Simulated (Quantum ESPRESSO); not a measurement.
## Magnetic state of TiClO from several starts

Wanted: the moments of TiClO and the energy of each order that was tried.

Method: LDA; plane waves with GBRV 1.5 LDA potentials, no spin-orbit coupling, in Quantum ESPRESSO 7.5.

The database entry behind the starting cell differs from later determinations by our own check (old inner coordinates), so it need not match the best structure at ambient conditions.

### Step 1. The starting structure

The structure is orthorhombic, space group Pmmn (No. 59). The conventional cell has a = 3.380 Å, b = 3.790 Å, c = 8.030 Å, α = 90.00°, β = 90.00°, γ = 90.00°. Ti has 4 O at 1.95 to 2.26 Å and 2 Cl at 2.32 Å nearest. Cl has 2 Ti at 2.32 Å nearest. O has 4 Ti at 1.95 to 2.26 Å nearest. Farther neighbours and most contacts between anions are not listed.

Structure file:

```cif
data_structure
_symmetry_space_group_name_H-M 'P 1'
_symmetry_Int_Tables_number 1
_cell_length_a 3.3800
_cell_length_b 3.7900
_cell_length_c 8.0300
_cell_angle_alpha 90.000
_cell_angle_beta 90.000
_cell_angle_gamma 90.000
_cell_volume 102.87
loop_
_atom_site_label
_atom_site_type_symbol
_atom_site_fract_x
_atom_site_fract_y
_atom_site_fract_z
_atom_site_occupancy
Ti1 Ti 0.00000 0.50000 0.12200 1
Ti2 Ti 0.50000 0.00000 0.87800 1
Cl3 Cl 0.50000 0.50000 0.32000 1
Cl4 Cl 0.00000 0.00000 0.68000 1
O5 O 0.50000 0.50000 0.93500 1
O6 O 0.00000 0.00000 0.06500 1
```

The cell comes from the Crystallography Open Database.

### Step 2. Run 1, typed as ferro ++

The signs are those of the starting moments on the seeded atoms, the atoms that are given a moment.

pw.in

```
&CONTROL
  calculation = 'scf'
  prefix = 'pwscf'
  outdir = './tmp'
  pseudo_dir = './pseudo'
  disk_io = 'nowf'
/
&SYSTEM
  ibrav = 0
  nat = 6
  ntyp = 3
  ecutwfc = 40
  ecutrho = 280
  nbnd = 36
  occupations = 'smearing'
  smearing = 'fd'
  degauss = 0.00367493
  nspin = 2
  starting_magnetization(1) = 0.0833
  starting_magnetization(2) = 0
  starting_magnetization(3) = 0
/
&ELECTRONS
  conv_thr = 1.2d-08
  electron_maxstep = 150
  mixing_beta = 0.3
/
ATOMIC_SPECIES
Ti     47.8670 ti_lda_v1.4.uspp.F.UPF
Cl     35.4500 cl_lda_v1.4.uspp.F.UPF
O      15.9990 o_lda_v1.2.uspp.F.UPF
CELL_PARAMETERS angstrom
   3.3800000000    0.0000000000    0.0000000000
   0.0000000000    3.7900000000    0.0000000000
   0.0000000000    0.0000000000    8.0300000000
ATOMIC_POSITIONS crystal
Ti      0.0000000000    0.5000000000    0.1220000000
Ti      0.5000000000    0.0000000000    0.8780000000
Cl      0.5000000000    0.5000000000    0.3200000000
Cl      0.0000000000    0.0000000000    0.6800000000
O       0.5000000000    0.5000000000    0.9350000000
O       0.0000000000    0.0000000000    0.0650000000
K_POINTS automatic
6 6 6 0 0 0
```

On the command line:

```
$ OMP_NUM_THREADS=1 mpirun -n 4 pw.x -nk 4 -in pw.in > pw.out
```

What it wrote:

```text
Program PWSCF v.7.5 starts

     Message from routine setup:
     using ibrav=0 with symmetry is DISCOURAGED, use correct ibrav instead

     K-points division:     npool     =       4
     Subspace diagonalization in iterative solution of the eigenvalue problem:

     G-vector sticks info
     --------------------
     sticks:   dense  smooth     PW     G-vecs:    dense   smooth      PW
     Sum        1013     589    177                54829    23761    4033

     Using Slab Decomposition

     bravais-lattice index     =            0
     lattice parameter (alat)  =       6.3873  a.u.
     unit-cell volume          =     694.1735 (a.u.)^3
     number of atoms/cell      =            6
     number of atomic types    =            3
     number of electrons       =        50.00
     number of Kohn-Sham states=           36
     kinetic-energy cutoff     =      40.0000  Ry
     charge density cutoff     =     280.0000  Ry
     scf convergence threshold =      1.2E-08
     mixing beta               =       0.3000
     number of iterations used =            8  plain     mixing
     Exchange-correlation= SLA  PZ   NOGX NOGC
                           (   1   1   0   0   0   0   0)

     celldm(1)=   6.387274  celldm(2)=   0.000000  celldm(3)=   0.000000
     celldm(4)=   0.000000  celldm(5)=   0.000000  celldm(6)=   0.000000

     crystal axes: (cart. coord. in units of alat)
               a(1) = (   1.000000   0.000000   0.000000 )
               a(2) = (   0.000000   1.121302   0.000000 )
               a(3) = (   0.000000   0.000000   2.375740 )

     reciprocal axes: (cart. coord. in units 2 pi/alat)
               b(1) = (  1.000000  0.000000  0.000000 )
               b(2) = (  0.000000  0.891821  0.000000 )
               b(3) = (  0.000000  0.000000  0.420922 )

     PseudoPot. # 1 for Ti read from file:
     ti_lda_v1.4.uspp.F.UPF
     Pseudo is Ultrasoft + core correction, Zval = 12.0
     Generated by new atomic code, or converted to UPF format
     Using radial grid of  851 points,  6 beta functions with:
                l(1) =   0
                l(2) =   0
                l(3) =   1
                l(4) =   1
                l(5) =   2
                l(6) =   2
     Q(r) pseudized with  6 coefficients,  rinner =    1.000   1.000   1.000
                                                       1.000   1.000

     PseudoPot. # 2 for Cl read from file:
     cl_lda_v1.4.uspp.F.UPF
     Pseudo is Ultrasoft + core correction, Zval =  7.0
     Generated by new atomic code, or converted to UPF format
     Using radial grid of  909 points,  6 beta functions with:
                l(1) =   0
                l(2) =   0
                l(3) =   1
                l(4) =   1
                l(5) =   2
                l(6) =   2
     Q(r) pseudized with  8 coefficients,  rinner =    1.300   1.300   1.300
                                                       1.300   1.300

     PseudoPot. # 3 for O  read from file:
     o_lda_v1.2.uspp.F.UPF
     Pseudo is Ultrasoft + core correction, Zval =  6.0
     Generated by new atomic code, or converted to UPF format
     Using radial grid of  737 points,  5 beta functions with:
                l(1) =   0
                l(2) =   0
                l(3) =   1
                l(4) =   1
                l(5) =   2
     Q(r) pseudized with  8 coefficients,  rinner =    0.900   0.900   0.900
                                                       0.900   0.900

     atomic species   valence    mass     pseudopotential
     Ti               12.00    47.86700     Ti( 1.00)
     Cl                7.00    35.45000     Cl( 1.00)
     O                 6.00    15.99900     O ( 1.00)

     Starting magnetic structure
     atomic species   magnetization
     Ti              0.083
     Cl              0.000
     O               0.000

      8 Sym. Ops., with inversion, found ( 4 have fractional translation)

   Cartesian axes

     site n.     atom                  positions (alat units)
         1        Ti     tau(   1) = (   0.0000000   0.5606509   0.2898402  )
         2        Ti     tau(   2) = (   0.5000000   0.0000000   2.0858994  )
         3        Cl     tau(   3) = (   0.5000000   0.5606509   0.7602367  )
         4        Cl     tau(   4) = (   0.0000000   0.0000000   1.6155030  )
         5        O      tau(   5) = (   0.5000000   0.5606509   2.2213166  )
         6        O      tau(   6) = (   0.0000000   0.0000000   0.1544231  )

     number of k points=    64  Fermi-Dirac smearing, width (Ry)=  0.0037
                       cart. coord. in units 2pi/alat
        k(    1) = (   0.0000000   0.0000000   0.0000000), wk =   0.0046296
        k(    2) = (   0.0000000   0.0000000   0.0701536), wk =   0.0092593
        k(    3) = (   0.0000000   0.0000000   0.1403072), wk =   0.0092593
        k(    4) = (   0.0000000   0.0000000  -0.2104608), wk =   0.0046296
        k(    5) = (   0.0000000   0.1486368   0.0000000), wk =   0.0092593
        [... 59 further k-points ...]

     Dense  grid:    54829 G-vectors     FFT dimensions: (  36,  40,  81)

     Smooth grid:    23761 G-vectors     FFT dimensions: (  30,  30,  64)

     Check: negative core charge=   -0.000004
     Generating pointlists ...
     new r_m :   0.2379 (alat units)  1.5197 (a.u.) for type    1
     new r_m :   0.2832 (alat units)  1.8087 (a.u.) for type    2
     new r_m :   0.2379 (alat units)  1.5197 (a.u.) for type    3

     Initial potential from superposition of free atoms

     starting charge      47.9999, renormalised to      50.0000

     negative rho (up, down):  1.623E-02 1.611E-02
     Starting wfcs are   36 randomized atomic wfcs

     Self-consistent Calculation

     iteration #  1     ecut=    40.00 Ry     beta= 0.30
     Davidson diagonalization with overlap
     ethr =  1.00E-02,  avg # of iterations =  5.6

     negative rho (up, down):  1.545E-02 1.563E-02

     total energy              =    -369.99819194 Ry
     estimated scf accuracy    <       1.28456030 Ry

     total magnetization       =     1.59 Bohr mag/cell
     absolute magnetization    =     1.66 Bohr mag/cell

     iteration #  2     ecut=    40.00 Ry     beta= 0.30
     Davidson diagonalization with overlap
     ethr =  2.57E-03,  avg # of iterations =  2.9

     negative rho (up, down):  1.536E-02 1.565E-02

     total energy              =    -370.32747859 Ry
     estimated scf accuracy    <       0.27764103 Ry

     total magnetization       =     1.19 Bohr mag/cell
     absolute magnetization    =     1.25 Bohr mag/cell

     iteration #  3     ecut=    40.00 Ry     beta= 0.30
     Davidson diagonalization with overlap
     ethr =  5.55E-04,  avg # of iterations =  2.0

     negative rho (up, down):  1.493E-02 1.555E-02

     total energy              =    -370.34418778 Ry
     estimated scf accuracy    <       0.03068691 Ry

     total magnetization       =     1.45 Bohr mag/cell
     absolute magnetization    =     1.48 Bohr mag/cell

     [... further iterations left out ...]

     iteration # 11     ecut=    40.00 Ry     beta= 0.30
     Davidson diagonalization with overlap
     ethr =  7.95E-09,  avg # of iterations =  2.0

     negative rho (up, down):  1.444E-02 1.529E-02

     total energy              =    -370.35099138 Ry
     estimated scf accuracy    <       0.00000011 Ry

     total magnetization       =     1.46 Bohr mag/cell
     absolute magnetization    =     1.48 Bohr mag/cell

     iteration # 12     ecut=    40.00 Ry     beta= 0.30
     Davidson diagonalization with overlap
     ethr =  2.19E-10,  avg # of iterations =  3.6

     negative rho (up, down):  1.444E-02 1.529E-02

     total energy              =    -370.35099150 Ry
     estimated scf accuracy    <       0.00000007 Ry

     total magnetization       =     1.46 Bohr mag/cell
     absolute magnetization    =     1.48 Bohr mag/cell

     iteration # 13     ecut=    40.00 Ry     beta= 0.30
     Davidson diagonalization with overlap
     ethr =  1.48E-10,  avg # of iterations =  2.5

     negative rho (up, down):  1.444E-02 1.529E-02

     total energy              =    -370.35099157 Ry
     estimated scf accuracy    <       0.00000002 Ry

     total magnetization       =     1.45 Bohr mag/cell
     absolute magnetization    =     1.48 Bohr mag/cell

     iteration # 14     ecut=    40.00 Ry     beta= 0.30
     Davidson diagonalization with overlap
     ethr =  3.45E-11,  avg # of iterations =  1.5

     negative rho (up, down):  1.444E-02 1.529E-02

     Magnetic moment per site  (integrated on atomic sphere of radius R)
     atom   1 (R=0.238)  charge=  8.6004  magn=  0.4565
     atom   2 (R=0.238)  charge=  8.6004  magn=  0.4565
     atom   3 (R=0.283)  charge=  5.0397  magn=  0.0117
     atom   4 (R=0.283)  charge=  5.0397  magn=  0.0117
     atom   5 (R=0.238)  charge=  5.3724  magn=  0.0068
     atom   6 (R=0.238)  charge=  5.3724  magn=  0.0068

     End of self-consistent calculation

     Number of k-points >= 100: set verbosity='high' to print the bands.

     the Fermi energy is     7.8920 ev

!    total energy              =    -370.35099158 Ry
     estimated scf accuracy    <       0.00000001 Ry
     smearing contrib. (-TS)   =      -0.00334426 Ry
     internal energy E=F+TS    =    -370.34764732 Ry

     The total energy is F=E-TS. E is the sum of the following terms:
     one-electron contribution =    -303.87511841 Ry
     hartree contribution      =     168.98210619 Ry
     xc contribution           =     -68.97237372 Ry
     ewald contribution        =    -166.48226139 Ry

     total magnetization       =     1.45 Bohr mag/cell
     absolute magnetization    =     1.48 Bohr mag/cell

     convergence has been achieved in  14 iterations

=------------------------------------------------------------------------------=
   JOB DONE.
=------------------------------------------------------------------------------=
```

The job ended after 69 s (4 MPI ranks of Arm Neoverse V2, shared host; peak memory 0.77 GiB; 4.6 min of CPU time).

Spin moment in the atom's sphere by atom:

```csv
atom,spin moment in the atom's sphere (μB)
Ti1,0.457
Ti2,0.457
Cl3,0.012
Cl4,0.012
O5,0.007
O6,0.007
```

Numbers from this step:

```yaml
smearing_term_ts: 0.04550 eV
magnetization: 1.454 μB
absolute_magnetization: 1.477 μB
final_state: ferromagnetic
```

Spin density in the ac plane at fractional y = 0.000, with atoms of Ti and Cl and O within 0.2 Å of it.

Ten even steps from '_' (-0.01 e/Å³) to '@' (0.64 e/Å³), each cell a mean:
```
____________::--..__________
____________==@@--__________
______..::++**%%**++::______
________..::==@@--::..______
____________--**::__________
____________..::..__________
____________________________
____________________________
____________________________
____________________________
____________________________
____________________________
____________________________
____________________________
____________________________
____________________________
____________________________
____________________________
____________________________
____________________________
____________________________
____________________________
____________________________
____________________________
```
Columns run along a (3.4 Å), rows up along c (8.0 Å). Atoms in or near the plane, at fractional coordinates: Ti at (0.50, 0.88), Cl at (0.00, 0.68), O at (0.00, 0.07).

Valence density in the ac plane at fractional y = 0.000, with atoms of Ti and Cl and O within 0.2 Å of it. It is the smooth field of the valence electrons, not physical close to the nuclei.

Values in e/Å³, 24 rows by 14 columns, each cell a mean:
```
 1.1  0.9  0.6  0.4  0.4  0.7  1.3  1.6  1.2  0.6  0.4  0.4  0.6  0.9
 0.3  0.3  0.3  0.4  1.1  3.2  6.2  7.5  5.6  2.6  0.8  0.3  0.3  0.3
 0.2  0.2  0.2  0.5  2.2  6.6  7.1  3.2  7.6  5.6  1.5  0.4  0.2  0.2
 0.2  0.2  0.3  0.5  1.8  5.3  7.6  6.7  7.5  4.4  1.2  0.4  0.3  0.2
 0.6  0.6  0.5  0.5  0.7  1.7  3.5  4.5  3.1  1.5  0.6  0.5  0.5  0.6
 1.5  1.4  1.1  0.7  0.5  0.5  0.6  0.7  0.6  0.5  0.5  0.8  1.1  1.4
 1.2  1.6  1.7  1.1  0.6  0.3  0.2  0.2  0.2  0.4  0.7  1.3  1.7  1.5
-0.6  0.8  1.7  1.2  0.6  0.3  0.2  0.1  0.2  0.3  0.7  1.4  1.7  0.5
 1.1  1.5  1.6  1.0  0.4  0.2  0.1  0.1  0.1  0.2  0.5  1.1  1.6  1.5
 1.5  1.3  0.9  0.5  0.2  0.1  0.1  0.0  0.1  0.1  0.3  0.6  1.0  1.4
 0.6  0.5  0.3  0.2  0.1  0.1  0.0  0.0  0.0  0.1  0.1  0.2  0.4  0.5
 0.1  0.1  0.1  0.1  0.0  0.0  0.0  0.0  0.0  0.0  0.0  0.1  0.1  0.1
 0.0  0.0  0.0  0.0  0.0  0.0  0.0  0.0  0.0  0.0  0.0  0.0  0.0  0.0
 0.0  0.0  0.0  0.0  0.0  0.0  0.0  0.0  0.0  0.0  0.0  0.0  0.0  0.0
 0.0  0.0  0.0  0.0  0.0  0.0  0.0  0.0  0.0  0.0  0.0  0.0  0.0  0.0
 0.0  0.0  0.0  0.0  0.0  0.0  0.0  0.0  0.0  0.0  0.0  0.0  0.0  0.0
 0.0  0.0  0.0  0.0  0.0  0.0  0.0  0.0  0.0  0.0  0.0  0.0  0.0  0.0
 0.0  0.0  0.0  0.0  0.0  0.0  0.0  0.0  0.0  0.0  0.0  0.0  0.0  0.0
 0.1  0.1  0.1  0.1  0.0  0.0  0.0  0.0  0.0  0.0  0.0  0.1  0.1  0.1
 0.4  0.4  0.2  0.1  0.1  0.0  0.0  0.0  0.0  0.0  0.1  0.2  0.3  0.4
 2.0  1.5  0.8  0.4  0.1  0.1  0.0  0.0  0.0  0.1  0.2  0.4  0.9  1.6
 6.0  4.6  2.2  0.8  0.3  0.1  0.1  0.1  0.1  0.1  0.3  1.0  2.6  5.0
 6.9  5.7  2.9  1.0  0.3  0.2  0.1  0.1  0.1  0.2  0.4  1.3  3.4  6.2
 4.2  3.2  1.7  0.7  0.3  0.2  0.2  0.2  0.2  0.2  0.4  0.9  1.9  3.5
```
Columns run along a (3.4 Å), rows up along c (8.0 Å). Atoms in or near the plane, at fractional coordinates: Ti at (0.50, 0.88), Cl at (0.00, 0.68), O at (0.00, 0.07).

(Continued in part 2 of 3.)

[Logs and program files are shortened in this print: banners, set-up blocks, solver, clock and traceback lines can be left out without a mark of their own.]

[Logs are printed without paths, hosts, clocks, repeated set-up lines and the standing remarks that a program may print on its own settings, such as how far it seeks lower states.]

[Hosts, paths, dates, database ids (printed as entryN), source tags and the programs' standing remarks are cut or masked in the printed files.]

[Where a cell is said to come from a database of computed structures, the database is the Materials Project.]
